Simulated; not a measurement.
# CN on Sc(0001): change of the work function, part 2 of 5

Wanted: Δφ(θ) for CN/Sc(0001), starting from the hcp site.

Plane-wave DFT, PBEsol, built-in PAW (the session's first sound run).

So far, work function, upper face (eV): step 2 (the clean slab) 3.62.

In doubt: Bader basins on short bonds can need a finer grid, which would bear on Bader charges.

**3. The covered slab, k-mesh 4×4×1, coverage 0.111 ML**

System of this step: CN/Sc(0001). The cell holds 38 atoms: 36 Sc, 1 C and 1 N. Its edges and angles: a = 9.930 Å, b = 9.930 Å, c = 28.352 Å, α = 90.0°, β = 90.0°, γ = 60.0°. Vacuum lies along c.

The clean slab as it ended is repeated in the plane and the adsorbate is set on one face; the cell's size fixes the coverage, and the k-mesh shrinks with it to keep the sampling density about even. Adsorbate and upper layers relax, since the dipole depends on the height.

Input file input.yaml:

```yaml
crystal:
  lattice:
    - [9.93, 0.0, 0.0]
    - [4.965, 8.5996322595, 0.0]
    - [0.0, 0.0, 28.3523784045]
  atoms:
    - { symbol: Sc, position: [0.2222222222, 0.2222222222, 0.3174336866] }
    - { symbol: Sc, position: [0.0, 0.0, 0.4104794961] }
    - { symbol: Sc, position: [0.2222222222, 0.2222222222, 0.5001836465] }
    - { symbol: Sc, position: [0.0, 0.0, 0.5863114795] }
    - { symbol: Sc, position: [0.2222222222, 0.5555555556, 0.3174336866] }
    - { symbol: Sc, position: [0.0, 0.3333333333, 0.4104794961] }
    - { symbol: Sc, position: [0.2222222222, 0.5555555556, 0.5001836465] }
    - { symbol: Sc, position: [0.0, 0.3333333333, 0.5863114795] }
    - { symbol: Sc, position: [0.2222222222, 0.8888888889, 0.3174336866] }
    - { symbol: Sc, position: [0.0, 0.6666666667, 0.4104794961] }
    - { symbol: Sc, position: [0.2222222222, 0.8888888889, 0.5001836465] }
    - { symbol: Sc, position: [0.0, 0.6666666667, 0.5863114795] }
    - { symbol: Sc, position: [0.5555555556, 0.2222222222, 0.3174336866] }
    - { symbol: Sc, position: [0.3333333333, 0.0, 0.4104794961] }
    - { symbol: Sc, position: [0.5555555556, 0.2222222222, 0.5001836465] }
    - { symbol: Sc, position: [0.3333333333, 0.0, 0.5863114795] }
    - { symbol: Sc, position: [0.5555555556, 0.5555555556, 0.3174336866] }
    - { symbol: Sc, position: [0.3333333333, 0.3333333333, 0.4104794961] }
    - { symbol: Sc, position: [0.5555555556, 0.5555555556, 0.5001836465] }
    - { symbol: Sc, position: [0.3333333333, 0.3333333333, 0.5863114795] }
    - { symbol: Sc, position: [0.5555555556, 0.8888888889, 0.3174336866] }
    - { symbol: Sc, position: [0.3333333333, 0.6666666667, 0.4104794961] }
    - { symbol: Sc, position: [0.5555555556, 0.8888888889, 0.5001836465] }
    - { symbol: Sc, position: [0.3333333333, 0.6666666667, 0.5863114795] }
    - { symbol: Sc, position: [0.8888888889, 0.2222222222, 0.3174336866] }
    - { symbol: Sc, position: [0.6666666667, 0.0, 0.4104794961] }
    - { symbol: Sc, position: [0.8888888889, 0.2222222222, 0.5001836465] }
    - { symbol: Sc, position: [0.6666666667, 0.0, 0.5863114795] }
    - { symbol: Sc, position: [0.8888888889, 0.5555555556, 0.3174336866] }
    - { symbol: Sc, position: [0.6666666667, 0.3333333333, 0.4104794961] }
    - { symbol: Sc, position: [0.8888888889, 0.5555555556, 0.5001836465] }
    - { symbol: Sc, position: [0.6666666667, 0.3333333333, 0.5863114795] }
    - { symbol: Sc, position: [0.8888888889, 0.8888888889, 0.3174336866] }
    - { symbol: Sc, position: [0.6666666667, 0.6666666667, 0.4104794961] }
    - { symbol: Sc, position: [0.8888888889, 0.8888888889, 0.5001836465] }
    - { symbol: Sc, position: [0.6666666667, 0.6666666667, 0.5863114795] }
    - { symbol: C, position: [0.2222222222, 0.2222222222, 0.6409472301] }
    - { symbol: "N", position: [0.2222222222, 0.2222222222, 0.6825663134] }
kpoints:
  mp_grid: { grid: [4, 4, 1] }
hamiltonian:
  xc: pbesol
scf:
  occupations: { method: fermi_dirac, width: 0.1 }
  convergence: { dr2_threshold: 1.0e-08 }
efield:
  axis: 3
  dipole_correction: true
  ramp_position: 0.97
  ramp_width: 0.06
relax:
  f_tol: 0.02
  max_steps: 60
  constraints:
    - { sites: [0, 1, 4, 5, 8, 9, 12, 13, 16, 17, 20, 21, 24, 25, 28, 29, 32, 33] }
output:
  bader: true
  write_potential: true
  write_density: true
  volumetric_format: npy
```

On the command line:

```bash
$ dft run input.yaml --threads 4 --pin off --max-ram 12288MiB --backend cpu --events-out ev --progress --plain --runs-dir out
```

Numbers of over 12 decimals in the logs are rounded to 6 here.

Log:

```text
[...]
Crystal: 38 atoms, lattice volume = 2421.133 Å³
Basis set: ecut = 420 eV, 47423 PW (Γ), exchange–correlation on 144×144×384 points (8 copies of the dense FFT grid, shifted against one another)
Bands: 243, of which v1, the nominal top of the filled ones, is band 203 counted from 1 (202 counted from 0)
Symmetry: 6 space group operations
[...]
k-points: 4 of 16 (time reversal used)
[...]
SCF iter   1: F=—  HF=-76621.400703 eV  |F-HF|=—  |Δ(HF+E_count)|=         —  Δρ=5.33e-3  dr2=1.25e1  ethr=1.77e-3  p=-0.267 e·Å  D=-2.00e-2 V/Å  ΔV_dip=0.57 eV  dr2_dipole=2.05e0  V_vac-E_F(+/−)=4.22/3.65 eV  ⟨swp⟩=13.8  Hψ=5409  notcnv=0
[...]
SCF iter  12: F=-76621.081438 eV  HF=-76621.081438 eV  |F-HF|=3.67e-9  |Δ(HF+E_count)|=   2.04e-8  Δρ=1.59e-7  dr2=1.51e-9  ethr=2.47e-12  p=-0.183 e·Å  D=-1.37e-2 V/Å  ΔV_dip=0.39 eV  dr2_dipole=1.51e-12  V_vac-E_F(+/−)=4.09/3.70 eV  ⟨swp⟩=18.2  Hψ=7894  notcnv=0
SCF 1 converged in 12 iterations: F = -76621.081438 eV  dr2 = 1.51e-9
[...]
relax step   1: F+E_penalty+E_count = -76621.08143813 eV  Δ(F+E_penalty+E_count) = +0.000e0 eV  max|allowed force component| = 3.770e-1 eV/Å  Δτ_max = 0.0000 Å  (12 SCF iters, accepted)
[...]
SCF iter  11: F=-76621.128223 eV  HF=-76621.128223 eV  |F-HF|=1.58e-8  |Δ(HF+E_count)|=   2.11e-8  Δρ=2.93e-7  dr2=4.38e-9  ethr=2.47e-12  p=-0.209 e·Å  D=-1.56e-2 V/Å  ΔV_dip=0.44 eV  dr2_dipole=1.02e-10  V_vac-E_F(+/−)=4.14/3.70 eV  ⟨swp⟩=12.5  Hψ=7780  notcnv=0
SCF 2 converged in 11 iterations: F = -76621.128223 eV  dr2 = 4.38e-9
[...]
relax step   2: F+E_penalty+E_count = -76621.12822325 eV  Δ(F+E_penalty+E_count) = -4.679e-2 eV  max|allowed force component| = 4.563e-1 eV/Å  Δτ_max = 0.1938 Å  (11 SCF iters, accepted)
SCF iter   1: F=—  HF=-76621.215804 eV  |F-HF|=—  |Δ(HF+E_count)|=         —  Δρ=3.72e-3  dr2=6.17e-1  ethr=1.12e-3  p=-0.209 e·Å  D=-1.56e-2 V/Å  ΔV_dip=0.44 eV  dr2_dipole=2.24e-3  V_vac-E_F(+/−)=4.14/3.70 eV  ⟨swp⟩=3.2  Hψ=1570  notcnv=0
[...]
SCF iter  10: F=-76621.168231 eV  HF=-76621.168231 eV  |F-HF|=1.74e-8  |Δ(HF+E_count)|=   5.01e-8  Δρ=3.48e-7  dr2=7.59e-9  ethr=2.47e-12  p=-0.198 e·Å  D=-1.48e-2 V/Å  ΔV_dip=0.42 eV  dr2_dipole=1.73e-10  V_vac-E_F(+/−)=4.12/3.70 eV  ⟨swp⟩=11.2  Hψ=7871  notcnv=0
SCF 3 converged in 10 iterations: F = -76621.168231 eV  dr2 = 7.59e-9
relax step   3: F+E_penalty+E_count = -76621.16823078 eV  Δ(F+E_penalty+E_count) = -4.001e-2 eV  max|allowed force component| = 5.452e-2 eV/Å  Δτ_max = 0.0692 Å  (10 SCF iters, accepted)
[...]
relax step   4: F+E_penalty+E_count = -76621.16955768 eV  Δ(F+E_penalty+E_count) = -1.327e-3 eV  max|allowed force component| = 7.606e-2 eV/Å  Δτ_max = 0.0148 Å  (9 SCF iters, accepted)
SCF iter   1: F=—  HF=-76621.169689 eV  |F-HF|=—  |Δ(HF+E_count)|=         —  Δρ=7.15e-5  dr2=9.21e-4  ethr=1.14e-6  p=-0.200 e·Å  D=-1.50e-2 V/Å  ΔV_dip=0.42 eV  dr2_dipole=5.75e-5  V_vac-E_F(+/−)=4.12/3.70 eV  ⟨swp⟩=2.0  Hψ=1416  notcnv=0
[...]
SCF iter   7: F=-76621.169613 eV  HF=-76621.169613 eV  |F-HF|=7.79e-9  |Δ(HF+E_count)|=   2.34e-8  Δρ=1.99e-7  dr2=3.33e-9  ethr=2.47e-12  p=-0.200 e·Å  D=-1.50e-2 V/Å  ΔV_dip=0.42 eV  dr2_dipole=2.92e-11  V_vac-E_F(+/−)=4.12/3.70 eV  ⟨swp⟩=11.0  Hψ=6460  notcnv=0
SCF 5 converged in 7 iterations: F = -76621.169613 eV  dr2 = 3.33e-9
relax step   5: F+E_penalty+E_count = -76621.16961297 eV  Δ(F+E_penalty+E_count) = -5.529e-5 eV  max|allowed force component| = 5.056e-3 eV/Å  Δτ_max = 0.0016 Å  (7 SCF iters, accepted)
NSCF: frozen V_eff on 4 k-points
[...]
SCF converged after 7 iterations
Free energy (F): -76621.169613 eV
[...]
Internal energy: -76618.389279 eV  (E = F + TS)
E sigma→0 (E₀):  -76619.779446 eV
Entropy (-TS):   -2.780334 eV (-73.167 meV/atom)
Fermi energy:    1.101724 eV
Dipole field:    D = -0.014954 V/Å  (p = -0.200090 e·Å, saw-weighted, corrected)
Work function:   Φ+ = 4.1240 eV   Φ− = 3.7000 eV
[...]
--- Forces (eV/Å), atoms counted from 1 ---
  atom   1  Sc     0.00000000    -0.00000000     0.37910311
  atom   2  Sc     0.01747412     0.01008869    -0.34879357
  atom   3  Sc    -0.00000000    -0.00000000     0.00114137
  atom   4  Sc    -0.00007542    -0.00004354    -0.00013109
  atom   5  Sc     0.00027954    -0.00061468     0.36734183
  atom   6  Sc    -0.02190010     0.01264403    -0.39975659
  atom   7  Sc     0.00017104     0.00052692     0.00016865
  atom   8  Sc     0.00058548    -0.00033802    -0.00094972
  atom   9  Sc     0.00067210     0.00006525     0.36734183
  atom  10  Sc    -0.00000000    -0.02017738    -0.34879357
  atom  11  Sc    -0.00037081    -0.00041159     0.00016865
  atom  12  Sc     0.00000000     0.00008709    -0.00013109
  atom  13  Sc    -0.00039256     0.00054943     0.36734183
  atom  14  Sc    -0.00000000    -0.02528805    -0.39975659
  atom  15  Sc     0.00054185    -0.00011533     0.00016865
  atom  16  Sc     0.00000000     0.00067605    -0.00094972
  atom  17  Sc     0.00000000    -0.00000000     0.36658804
  atom  18  Sc     0.02190010     0.01264403    -0.39975659
  atom  19  Sc    -0.00000000    -0.00000000    -0.00001968
  atom  20  Sc    -0.00058548    -0.00033802    -0.00094972
  atom  21  Sc    -0.00067210     0.00006525     0.36734183
  atom  22  Sc    -0.00984676     0.00568503    -0.35736107
  atom  23  Sc     0.00037081    -0.00041159     0.00016865
  atom  24  Sc    -0.00011389     0.00006575    -0.00000617
  atom  25  Sc     0.00039256     0.00054943     0.36734183
  atom  26  Sc    -0.01747412     0.01008869    -0.34879357
  atom  27  Sc    -0.00054185    -0.00011533     0.00016865
  atom  28  Sc     0.00007542    -0.00004354    -0.00013109
  atom  29  Sc    -0.00027954    -0.00061468     0.36734183
  atom  30  Sc    -0.00000000    -0.01137006    -0.35736107
  atom  31  Sc    -0.00017104     0.00052692     0.00016865
  atom  32  Sc     0.00000000    -0.00013151    -0.00000617
  atom  33  Sc     0.00000000    -0.00000000     0.36815341
  atom  34  Sc     0.00984676     0.00568503    -0.35736107
  atom  35  Sc    -0.00000000    -0.00000000     0.00068006
  atom  36  Sc     0.00011389     0.00006575    -0.00000617
  atom  37  C      0.00000000    -0.00000000     0.00505615
  atom  38  N     -0.00000000    -0.00000000    -0.00480253
  max |Σ_I F_I| component: 3.18e-5 eV/Å
--- Band table (eV) ---
  k-point 0: bands = [... 199 lower, 1.0267, 1.0267, 1.0278, 1.0746, 1.1496, 1.1554, 1.1574, 1.1574, ... 36 higher]
  k-point 1: bands = [... 199 lower, 1.0470, 1.0484, 1.0672, 1.0806, 1.1262, 1.1318, 1.1629, 1.2048, ... 36 higher]
  k-point 2: bands = [... 199 lower, 1.0477, 1.0588, 1.0628, 1.0829, 1.0877, 1.1564, 1.1634, 1.2792, ... 36 higher]
  k-point 3: bands = [... 199 lower, 1.0246, 1.0679, 1.0698, 1.0856, 1.0894, 1.1110, 1.1690, 1.1848, ... 36 higher]
--- Relaxed structure (5 steps of the walk, 5 accepted, 0 SCFs on fresh bases) ---
  F+E_penalty+E_count = -76621.16961297 eV   max|allowed force component| = 5.056e-3 eV/Å
  atoms:
    - { symbol: Sc, position: [0.222222, 0.222222, 0.317434] }
[...]
- { symbol: Sc, position: [0.222222, 0.222222, 0.499392] }
    - { symbol: Sc, position: [-0.00175894, -0.00175894, 0.586191] }
    - { symbol: Sc, position: [0.222222, 0.555556, 0.317434] }
    - { symbol: Sc, position: [2.2222196305321518e-11, 0.333333, 0.4104794961] }
    - { symbol: Sc, position: [0.222627, 0.555141, 0.500902] }
    - { symbol: Sc, position: [0.011046, 0.327810, 0.588518] }
    - { symbol: Sc, position: [0.222222, 0.888889, 0.317434] }
    - { symbol: Sc, position: [-1.1111056519297335e-11, 0.666667, 0.4104794961] }
    - { symbol: Sc, position: [0.222627, 0.888899, 0.500902] }
    - { symbol: Sc, position: [-0.00175894, 0.670185, 0.586191] }
    - { symbol: Sc, position: [0.555556, 0.222222, 0.317434] }
    - { symbol: Sc, position: [0.333333, 2.2222221139257596e-11, 0.4104794961] }
    - { symbol: Sc, position: [0.555141, 0.222627, 0.500902] }
    - { symbol: Sc, position: [0.327810, 0.011046, 0.588518] }
    - { symbol: Sc, position: [0.555556, 0.555556, 0.317434] }
    - { symbol: Sc, position: [0.333333, 0.333333, 0.4104794961] }
    - { symbol: Sc, position: [0.555556, 0.555556, 0.500322] }
    - { symbol: Sc, position: [0.327810, 0.327810, 0.588518] }
    - { symbol: Sc, position: [0.555556, 0.888889, 0.317434] }
    - { symbol: Sc, position: [0.333333, 0.666667, 0.4104794961] }
    - { symbol: Sc, position: [0.555141, 0.888899, 0.500902] }
    - { symbol: Sc, position: [0.335440, 0.665613, 0.586400] }
    - { symbol: Sc, position: [0.888889, 0.222222, 0.317434] }
    - { symbol: Sc, position: [0.666667, -1.1111114952088104e-11, 0.4104794961] }
    - { symbol: Sc, position: [0.888899, 0.222627, 0.500902] }
    - { symbol: Sc, position: [0.670185, -0.00175894, 0.586191] }
    - { symbol: Sc, position: [0.888889, 0.555556, 0.317434] }
    - { symbol: Sc, position: [0.666667, 0.333333, 0.4104794961] }
    - { symbol: Sc, position: [0.888899, 0.555141, 0.500902] }
    - { symbol: Sc, position: [0.665613, 0.335440, 0.586400] }
    - { symbol: Sc, position: [0.888889, 0.888889, 0.317434] }
    - { symbol: Sc, position: [0.666667, 0.666667, 0.4104794961] }
    - { symbol: Sc, position: [0.888889, 0.888889, 0.499969] }
    - { symbol: Sc, position: [0.665613, 0.665613, 0.586400] }
    - { symbol: C, position: [0.222222, 0.222222, 0.645736] }
    - { symbol: N, position: [0.222222, 0.222222, 0.687456] }
--- Bader charges: 38 sites ---
  site symbol  charge [e]  shift [e] shared [e]
     0     Sc     -0.0896     0.0000    -0.1235
     1     Sc      0.2261     0.0000     0.0982
     2     Sc      0.2200     0.0000     0.0734
     3     Sc     -0.1887     0.0000    -0.2185
     4     Sc     -0.0929     0.0000    -0.1246
     5     Sc      0.2241     0.0000     0.0926
     6     Sc      0.3579     0.0000     0.1708
     7     Sc      0.3011     0.0001     0.2741
     8     Sc     -0.0929     0.0000    -0.1246
     9     Sc      0.2260     0.0000     0.0982
    10     Sc      0.3579     0.0000     0.1708
    11     Sc     -0.1887     0.0000    -0.2185
    12     Sc     -0.0929     0.0000    -0.1246
    13     Sc      0.2241     0.0000     0.0926
    14     Sc      0.3579     0.0000     0.1708
    15     Sc      0.3011     0.0001     0.2741
    16     Sc     -0.0910     0.0000    -0.1237
    17     Sc      0.2241     0.0000     0.0926
    18     Sc      0.3582     0.0000     0.1485
    19     Sc      0.3011     0.0001     0.2741
    20     Sc     -0.0929     0.0000    -0.1246
    21     Sc      0.2156     0.0000     0.0927
    22     Sc      0.3579     0.0000     0.1708
    23     Sc     -0.0662     0.0000    -0.0970
    24     Sc     -0.0929     0.0000    -0.1246
    25     Sc      0.2260     0.0000     0.0982
    26     Sc      0.3579     0.0000     0.1708
    27     Sc     -0.1887     0.0000    -0.2185
    28     Sc     -0.0929     0.0000    -0.1246
    29     Sc      0.2156     0.0000     0.0927
    30     Sc      0.3579     0.0000     0.1708
    31     Sc     -0.0662     0.0000    -0.0970
    32     Sc     -0.0921     0.0000    -0.1255
    33     Sc      0.2156     0.0000     0.0927
    34     Sc      0.3888     0.0000     0.1542
    35     Sc     -0.0663     0.0000    -0.0970
    36      C      0.1370     0.0082     0.1370
    37      N     -1.1441     0.0083    -1.1441
  maxima off the nuclei: 20, with 3.4131 electrons
  on the straight line to a nucleus their density falls by 7.1e-4 to 2.6e-3 of itself; PAW files or a low cutoff
  can make one that falls by little (a run on other files and one at a higher cutoff tell): if they did, read the shared
  charge, to which what the maxima have on the atom's side is counted
  estimated error of the sums over rays = 8.2e-4 e
```

Wall time 10 min (4 threads of Intel Xeon Platinum 8375C at 2.90GHz (Ice Lake), shared host); peak memory 9.6 GiB; 34 min of CPU time.

This run has no spin polarisation although its electron count is odd.

Step by step:

```
step  energy less that of the first step (eV)  largest force component (eV/Å)
   1                                   0.0000                          0.3770
   2                                  -0.0468                          0.4563
   3                                  -0.0868                          0.0545
   4                                  -0.0881                          0.0761
   5                                  -0.0882                          0.0051
```

Forces are held to the 6 operations that the run works with; a distortion that breaks them can't arise in this run.

The atoms that moved most (Å):

| atom | dx | dy | dz | length |
| --- | --- | --- | --- | --- |
| N38 | 0.000 | 0.000 | 0.139 | 0.139 |
| C37 | 0.000 | 0.000 | 0.136 | 0.136 |
| Sc20 | -0.082 | -0.047 | 0.063 | 0.114 |
| Sc16 | 0.000 | 0.095 | 0.063 | 0.114 |
| Sc8 | 0.082 | -0.047 | 0.063 | 0.114 |
| Sc28 | 0.026 | -0.015 | -0.003 | 0.030 |
| Sc4 | -0.026 | -0.015 | -0.003 | 0.030 |
| Sc12 | 0.000 | 0.030 | -0.003 | 0.030 |

Final coordinates:

```xyz
38
Lattice="9.9300 0.0000 0.0000 4.9650 8.5996 0.0000 0.0000 0.0000 28.3524" Properties=species:S:1:pos:R:3
Sc    3.3100    1.9110    9.0000
Sc    0.0000    0.0000   11.6381
Sc    3.3100    1.9110   14.1590
Sc   -0.0262   -0.0151   16.6199
Sc    4.9650    4.7776    9.0000
Sc    1.6550    2.8665   11.6381
Sc    4.9670    4.7740   14.2018
Sc    1.7373    2.8190   16.6859
Sc    6.6200    7.6441    9.0000
Sc    3.3100    5.7331   11.6381
Sc    6.6241    7.6442   14.2018
Sc    3.3100    5.7633   16.6199
Sc    6.6200    1.9110    9.0000
Sc    3.3100    0.0000   11.6381
Sc    6.6179    1.9145   14.2018
Sc    3.3100    0.0950   16.6859
Sc    8.2750    4.7776    9.0000
Sc    4.9650    2.8665   11.6381
Sc    8.2750    4.7776   14.1853
Sc    4.8827    2.8190   16.6859
Sc    9.9300    7.6441    9.0000
Sc    6.6200    5.7331   11.6381
Sc    9.9259    7.6442   14.2018
Sc    6.6357    5.7240   16.6258
Sc    9.9300    1.9110    9.0000
Sc    6.6200    0.0000   11.6381
Sc    9.9321    1.9145   14.2018
Sc    6.6462   -0.0151   16.6199
Sc   11.5850    4.7776    9.0000
Sc    8.2750    2.8665   11.6381
Sc   11.5830    4.7740   14.2018
Sc    8.2750    2.8847   16.6258
Sc   13.2400    7.6441    9.0000
Sc    9.9300    5.7331   11.6381
Sc   13.2400    7.6441   14.1753
Sc    9.9143    5.7240   16.6258
C     3.3100    1.9110   18.3081
N     3.3100    1.9110   19.4910
```

Numbers from this step:

```yaml
energy_at_zero_smearing: -76619.7794 eV
work_function_upper_face: 4.124 eV
dipole_along_the_normal: -0.2001 e·Å
step_between_the_vacuum_levels: 0.4240 eV
```

Running mean over 2.638 Å of the planar mean; the ramp of the sawtooth is left out. Electron's electrostatic potential energy less the Fermi level against z:

z (Å), electron's electrostatic potential energy less the Fermi level (eV) and a bar from the least value:
```
        4       3.70 #############################
        5       3.67 #############################
        6       3.44 ############################
        7       1.95 #######################
        8      -3.43 #######
        9      -5.50 #
       10      -5.19 ##
       11      -5.07 ##
       12      -5.25 ##
       13      -5.60 #
       14      -5.15 ##
       15      -5.79 
       16      -5.83 
       17      -5.51 #
       18      -1.80 ############
       19       2.17 ########################
       20       3.42 ############################
       21       3.96 #############################
       22       4.12 ##############################
       23       4.12 ##############################
       24       4.12 ##############################
       25       4.12 ##############################
```

The relaxation took 5 steps and lowered the energy by 0.088 eV; the largest force on the free atoms ends at 0.0051 eV/Å.

The covered face has 4.12 eV, +0.51 eV against the clean one; the bare back face has moved by -0.00 eV, a measure of how thin the slab is.

(Continued in part 3 of 5.)

[Logs are printed without paths, hosts, clocks, repeated set-up lines and the standing remarks that a program may print on its own settings, such as how far it seeks lower states.]

[Hosts, paths, dates, database ids (printed as entryN), source tags and the programs' standing remarks are cut or masked in the printed files.]

[Maps of the electrostatic potential energy from the program leave out the sawtooth potential of an applied field or a dipole correction, so their vacuum need not be flat; planar profiles and work functions include it.]
